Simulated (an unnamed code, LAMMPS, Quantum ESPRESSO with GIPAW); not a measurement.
# Ge4Si13O34: 17O MQMAS, from peak positions to sites

The model is an amorphous germanium-doped silica of 51 atoms, Ge4Si13O34, relaxed by DFT; shifts by GIPAW (PBE, against liquid water), field gradients by PAW. The triple-quantum MAS spectrum is simulated at 14.1 T (81.4 MHz, spin 5/2), sheared, with both axes in ppm so that δ_F1 = δ_iso − (10/17) δ_QIS and the centre of gravity δ_F2 = δ_iso + δ_QIS.

| ridge | atoms | δ_F1 (ppm) | δ_F2 (ppm) |
| --- | --- | --- | --- |
| 1 | 1 | 112.79 | 1.86 |
| 2 | 1 | 93.04 | 16.66 |
| 3 | 1 | 92.07 | 6.35 |
| 4 | 1 | 89.55 | 10.32 |
| 5 | 1 | 88.78 | 13.03 |
| 6 | 1 | 87.47 | -9.53 |
| 7 | 1 | 86.57 | -3.33 |
| 8 | 1 | 86.08 | 3.66 |
| 9 | 1 | 85.77 | -8.36 |
| 10 | 1 | 85.57 | -15.14 |
| 11 | 1 | 84.03 | -1.50 |
| 12 | 1 | 83.94 | -19.77 |
| 13 | 1 | 83.50 | -1.95 |
| 14 | 1 | 81.00 | -30.60 |
| 15 | 1 | 78.52 | -16.97 |
| 16 | 1 | 70.53 | 16.94 |
| 17 | 1 | 70.30 | 24.60 |
| 18 | 1 | 66.43 | 3.83 |
| 19 | 1 | 66.41 | 1.25 |
| 20 | 1 | 66.34 | 7.11 |
| 21 | 1 | 66.19 | 9.32 |
| 22 | 1 | 65.99 | 8.57 |
| 23 | 1 | 65.83 | 17.56 |
| 24 | 1 | 65.30 | 8.65 |
| 25 | 1 | 62.88 | 0.39 |
| 26 | 1 | 62.67 | 7.29 |
| 27 | 1 | 61.86 | 3.97 |
| 28 | 1 | 61.69 | 14.83 |
| 29 | 1 | 61.47 | 2.15 |
| 30 | 1 | 60.84 | -1.72 |
| 31 | 1 | 60.34 | -0.30 |
| 32 | 1 | 59.50 | 2.81 |
| 33 | 1 | 54.52 | -10.16 |
| 34 | 1 | 53.65 | -6.34 |

**Question.** Find δ_iso and P_Q for each ridge.

δ_iso = (17 δ_F1 + 10 δ_F2) / 27 and δ_QIS = (17/27)(δ_F2 − δ_F1) = −6000 (P_Q/ν0)² ppm, with P_Q = |C_Q| (1 + η²/3)^½.

```csv
ridge,δ_iso (ppm),P_Q (MHz),surroundings in the model,mean bond (Å),bridge angle (°)
1,71.7,8.78,bridging Ge-O-Ge,1.764,126
2,64.8,7.29,bridging Ge-O-Si,1.701,128
3,60.3,7.72,bridging Ge-O-Si,1.706,129
4,60.2,7.42,bridging Ge-O-Si,1.703,124
5,60.7,7.26,bridging Ge-O-Si,1.688,136
6,51.5,8.21,bridging Ge-O-Si,1.693,154
7,53.3,7.91,bridging Ge-O-Si,1.698,141
8,55.6,7.57,bridging Ge-O-Si,1.688,134
9,50.9,8.09,bridging Ge-O-Si,1.699,135
10,48.3,8.37,bridging Ge-O-Si,1.693,158
11,52.4,7.71,bridging Ge-O-Si,1.701,140
12,45.5,8.49,bridging Ge-O-Si,1.693,161
13,51.8,7.71,bridging Ge-O-Si,1.701,134
14,39.7,8.81,bridging Ge-O-Si,1.695,169
15,43.2,8.15,bridging Ge-O-Si,1.692,147
16,50.7,6.11,bridging Si-O-Si,1.625,143
17,53.4,5.64,bridging Si-O-Si,1.633,132
18,43.2,6.60,bridging Si-O-Si,1.645,138
19,42.3,6.73,bridging Si-O-Si,1.620,166
20,44.4,6.42,bridging Si-O-Si,1.629,148
21,45.1,6.29,bridging Si-O-Si,1.619,155
22,44.7,6.32,bridging Si-O-Si,1.627,149
23,48.0,5.79,bridging Si-O-Si,1.626,139
24,44.3,6.28,bridging Si-O-Si,1.635,140
25,39.7,6.59,bridging Si-O-Si,1.632,148
26,42.2,6.21,bridging Si-O-Si,1.612,154
27,40.4,6.35,bridging Si-O-Si,1.633,144
28,44.3,5.71,bridging Si-O-Si,1.629,129
29,39.5,6.42,bridging Si-O-Si,1.633,138
30,37.7,6.60,bridging Si-O-Si,1.627,151
31,37.9,6.49,bridging Si-O-Si,1.619,157
32,38.5,6.28,bridging Si-O-Si,1.615,152
33,30.6,6.71,bridging Si-O-Si,1.641,141
34,31.4,6.46,bridging Si-O-Si,1.629,145
```

The last columns come from the model and can't be read from the spectrum alone. Sites with P_Q over about 8 MHz are hard to excite and would be weak in a measured spectrum. By surroundings the 17O shifts are bridging Ge-O-Ge: 71.7; bridging Ge-O-Si: 39.7 to 64.8; bridging Si-O-Si: 30.6 to 53.4 ppm. A cell this small, quenched at 20 K/ps, samples local units but gives no reliable shares of them. In tests on four oxide crystals this set-up gave field gradients 4 to 9 % above those of a second PAW code at oxygen, and 6 % below at Al in corundum. The response used a single k-point, (¼, ¼, ¼). In tests on three oxide cells of about 25 atoms that left errors of 1 to 3.5 ppm on Si and Al, under 1 ppm on B, Li and H and 5 to 12 ppm on O (r.m.s., against a shifted 2×2×2 mesh); other nuclei were not tested. Spans missed by up to 10 ppm on Si and Al and by tens of ppm on O, so none are given for anions. The reference line of 17O has a scatter of 5.0 ppm.

Wall times in the study that this comes from, which may hold more runs than are used here (PBE, Si13Ge4O34, 51 atoms), on shared hosts:

| program | run | k-mesh | cutoff | hardware | wall time |
| --- | --- | --- | --- | --- | --- |
| unnamed code | SCF and fields at the nuclei | 2×2×2 | 420 eV | 4 threads of Arm Neoverse V2 | 41 s |

Each time is that of one step. Some steps read the files of earlier runs, which need not all be listed here.

[Logs are printed without paths, hosts, clocks, repeated set-up lines and the standing remarks that a program may print on its own settings, such as how far it seeks lower states.]

[Hosts, paths, dates, database ids (printed as entryN), source tags and the programs' standing remarks are cut or masked in the printed files.]

[Where a shifted k mesh is named, it is that of the shielding runs; field gradients and relaxations by the unnamed code can have run on the unshifted mesh.]

[This study's Quantum ESPRESSO runs used a patched development version (8.0dev).]
